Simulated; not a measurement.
**What other settings do to the phonons of Ca(100) slab, 3 layers**

Wanted: the effect of changed and faulty phonon settings on Ca(100) slab, 3 layers.

Calculated with an electronic-structure code; DFT PBE, scalar-relativistic, plane waves, PAW.

Report form: the programs' logs are mostly left out.

## 1. The structure

The cell holds 3 atoms: 3 Ca. Cell: a = 3.818 Å, b = 3.818 Å, c = 34.800 Å, α = 90.0°, β = 90.0°, γ = 90.0°. Vacuum lies along c.

## 2. Zone-centre response

The cell comes from relaxations at this level that are not shown. The zone centre comes first: it holds the modes that light can see, as far as symmetry allows. No field response is asked, since the mesh shows no gap.

Input file input.yaml:

```yaml
crystal:
  lattice:
    - [2.6995633856, 2.6995633856, 0.0]
    - [-2.6995633856, 2.6995633856, 0.0]
    - [0.0, 0.0, 34.800026]
  atoms:
    - { symbol: Ca, position: [0.0, 0.0, 0.1869369891] }
    - { symbol: Ca, position: [0.5, 0.5, 0.2658043991] }
    - { symbol: Ca, position: [0.0, 0.0, 0.3446718091] }
  periodic: [true, true, false]
kpoints:
  mp_grid: { grid: [12, 12, 1] }
hamiltonian:
  xc: pbe
scf:
  occupations: { method: methfessel_paxton, width: 0.15 }
output:
  eigenvalues: true
phonons:
  method: dfpt
```

The run is started by

```sh
dft run input.yaml --threads 8 --pin off --max-ram 14336MiB --backend cpu --events-out ev --progress --plain --runs-dir out
```

Elapsed: 52 s, on 8 threads of Arm Neoverse V2, shared host; peak memory 2.1 GiB; 6.3 min of CPU time.

Numbers from this step:

```
gap on the k-mesh                                       : 0 eV
sum-rule residual before enforcement                    : 6.16e-5 eV/Å²
point group                                             : 4/mmm
area per atom                                           : 4.858 Å²
highest optical mode at the zone centre (no LO-TO term) : 154.3 cm⁻¹
lowest optical zone-centre mode                         : 67.1 cm⁻¹
```

Patterns of degenerate modes are one choice out of their space. Modes at Γ:

```csv
mode,frequency (cm⁻¹),symmetry
1,0.0,acoustic
2,0.0,acoustic
3,0.0,acoustic
4,67.1,Eg
5,67.1,Eg
6,88.3,A1g
7,115.1,Eu
8,115.1,Eu
9,154.3,A2u
```

Displacements in mode 5 (67.1 cm⁻¹), the largest set to 1:
```
Ca1  1.00 -0.02  0.00
Ca2  0.00  0.00  0.00
Ca3 -1.00  0.02  0.00
```

Displacements in mode 8 (115.1 cm⁻¹), the largest set to 1:
```
Ca1 -0.50 -0.02  0.00
Ca2  1.00  0.05  0.00
Ca3 -0.50 -0.02  0.00
```

Before it was imposed, the acoustic sum rule was missed by 6.2e-5 eV/Å². Small misses are needed for a sound result but don't prove that mesh and cutoff are converged. The lowest optical mode is real, 67.1 cm⁻¹.

## 3. Phonons on a q mesh

Stability and thermal properties need the whole zone. Linear response on a 4×4×1 q mesh gives force constants as far as a supercell of that size would.

Changes to input.yaml since step 2:

```diff
@@ -20 +20,6 @@
   method: dfpt
+  qmesh: [4, 4, 1]
+  temperatures: { t_max: 1000, t_step: 50 }
+  qpath:
+    path: [[0.0, 0.0, 0.0], [0.0, 0.5, 0.0], [0.5, 0.5, 0.0], [0.0, 0.0, 0.0]]
+    npoints: 10
```

It took 8.6 min on 8 threads; peak memory 4.1 GiB.

Numbers from this step:

- sum-rule residual before enforcement: 1.93e-5 eV/Å²
- lowest frequency on the path: -0.5814 cm⁻¹
- highest frequency on the path or at a solved wavevector: 171 cm⁻¹
- lowest mode on the q mesh (acoustic modes at Γ apart): 8.15 cm⁻¹

Frequencies (cm⁻¹) solved at each irreducible wavevector; negative means imaginary. Frequencies by wavevector, by row:

| q in reciprocal lattice units | star | mode 1 | mode 2 | mode 3 | mode 4 | mode 5 | mode 6 | mode 7 | mode 8 | mode 9 |
| --- | --- | --- | --- | --- | --- | --- | --- | --- | --- | --- |
| 0 0 0 | 1 | 0 | 0 | 0 | 67.1 | 67.1 | 88.3 | 115.1 | 115.1 | 154.3 |
| 0 0.25 0 | 4 | 8.2 | 51.7 | 52.2 | 69.8 | 99.5 | 105 | 106.3 | 137.7 | 151 |
| 0 -0.5 0 | 2 | 26.3 | 31.5 | 74.9 | 75.6 | 99.5 | 108 | 137.5 | 153.6 | 157.2 |
| 0.25 0.25 0 | 4 | 64.8 | 67.8 | 101 | 101.2 | 101.8 | 119.6 | 129.5 | 143.2 | 144.6 |
| 0.25 -0.5 0 | 4 | 75.8 | 96 | 110.9 | 114.2 | 118.3 | 120 | 152.8 | 153.6 | 160.9 |
| -0.5 -0.5 0 | 1 | 82 | 95.4 | 130 | 142.5 | 142.5 | 155.2 | 155.2 | 171 | 171 |

Symmetry leaves 6 wavevectors to solve. The lowest mode among them, the acoustic zeros apart, lies at q = (0, 0.25, 0) and is real, 8.2 cm⁻¹.

## 4. Test: a typed displacement of 0.3 Å

The change under test: a typed displacement of 0.3 Å. A short step drowns in force noise and a long one picks up anharmonic terms. Against the base run the input also has finite displacements, to which this key belongs, in place of linear response, in the unit cell and a cap on SCF iterations.

input.yaml, the sections that differ from step 3:

```yaml
scf:
  occupations: { method: methfessel_paxton, width: 0.15 }
  max_iter: 70
phonons:
  method: fd
  supercell: [1, 1, 1]
  amplitude: 0.3
# crystal, kpoints, hamiltonian, output: as in step 3
```

The job ended after 62 s (8 threads; peak memory 1.1 GiB).

Numbers from this step:

```yaml
sum_rule_residual_before_enforcement: 2.24e-4 eV/Å²
```

Patterns of degenerate modes are one choice out of their space. Modes at Γ:

```csv
mode,frequency (cm⁻¹),symmetry
1,0.0,acoustic
2,0.0,acoustic
3,0.0,acoustic
4,67.1,Eg
5,67.1,Eg
6,88.3,A1g
7,115.1,Eu
8,115.1,Eu
9,154.3,A2u
```

With finite displacements and a typed displacement of 0.3 Å in place of linear response, the modes at Γ move by less than 0.1 cm⁻¹. The program judged the typed step too long and went on with 0.009375 Å, as its log says.

## 5. Test: response accuracy low

The change under test: response accuracy low. The key sets when the response loops end. Against the base run the input also has a 2×2×1 q mesh.

input.yaml, the sections that differ from step 4:

```yaml
scf:
  occupations: { method: methfessel_paxton, width: 0.15 }
phonons:
  method: dfpt
  qmesh: [2, 2, 1]
  temperatures: { t_max: 1000, t_step: 50 }
  qpath:
    path: [[0.0, 0.0, 0.0], [0.0, 0.5, 0.0], [0.5, 0.5, 0.0], [0.0, 0.0, 0.0]]
    npoints: 10
  response_accuracy: low
# crystal, kpoints, hamiltonian, output: as in step 4
```

Run time: 2 min. Hardware: 8 threads; peak memory 2.8 GiB.

This step gave:

- sum-rule residual before enforcement: 1.05e-4 eV/Å²
- lowest frequency on the path: -10.72 cm⁻¹
- lowest mode on the q mesh (acoustic modes at Γ apart): 26.27 cm⁻¹

Frequencies (cm⁻¹) solved at each irreducible wavevector; negative means imaginary. Frequencies by wavevector, by row:

```csv
q in reciprocal lattice units,star,mode 1,mode 2,mode 3,mode 4,mode 5,mode 6,mode 7,mode 8,mode 9
0 0 0,1,0,0,0,67.1,67.1,88.3,115.1,115.1,154.3
0 -0.5 0,2,26.3,31.5,74.9,75.6,99.5,108,137.5,153.6,157.2
-0.5 -0.5 0,1,82,95.4,130,142.5,142.5,155.2,155.2,171,171
```

Patterns of degenerate modes are one choice out of their space. Modes at Γ:

| mode | frequency (cm⁻¹) | symmetry |
| --- | --- | --- |
| 1 | 0.0 | acoustic |
| 2 | 0.0 | acoustic |
| 3 | 0.0 | acoustic |
| 4 | 67.1 | Eg |
| 5 | 67.1 | Eg |
| 6 | 88.3 | A1g |
| 7 | 115.1 | Eu |
| 8 | 115.1 | Eu |
| 9 | 154.3 | A2u |

With response accuracy low the modes at Γ move by less than 0.1 cm⁻¹.

## 6. Outcome

| Item | Value |
| --- | --- |
| highest optical mode at the zone centre (no LO-TO term), base | 154 cm⁻¹ |
| lowest optical zone-centre mode, base | 67.1 cm⁻¹ |
| highest optical mode at the zone centre (no LO-TO term), a typed displacement of 0.3 Å | 154 cm⁻¹ |
| lowest optical zone-centre mode, a typed displacement of 0.3 Å | 67.1 cm⁻¹ |
| highest optical mode at the zone centre (no LO-TO term), response accuracy low | 154 cm⁻¹ |
| lowest optical zone-centre mode, response accuracy low | 67.1 cm⁻¹ |

**Reading.** With finite displacements and a typed displacement of 0.3 Å in place of linear response, the modes at Γ move by less than 0.1 cm⁻¹. The program judged the typed step too long and went on with 0.009375 Å, as its log says. With response accuracy low the modes at Γ move by less than 0.1 cm⁻¹. With no gap, or one that is small against the smearing, the frequencies hang on the k mesh and the smearing, most of all near Kohn anomalies. In a sheet or slab the interpolated bending branch near Γ is rough, since the rotational sum rule isn't imposed. The starting cell was built on a prototype and not taken from a measurement. These are harmonic frequencies at zero temperature: anharmonic shifts, linewidths and thermal expansion are left out.

[Logs are printed without paths, hosts, clocks, repeated set-up lines and the standing remarks that a program may print on its own settings, such as how far it seeks lower states.]

[Hosts, paths, dates, database ids (printed as entryN), source tags and the programs' standing remarks are cut or masked in the printed files.]
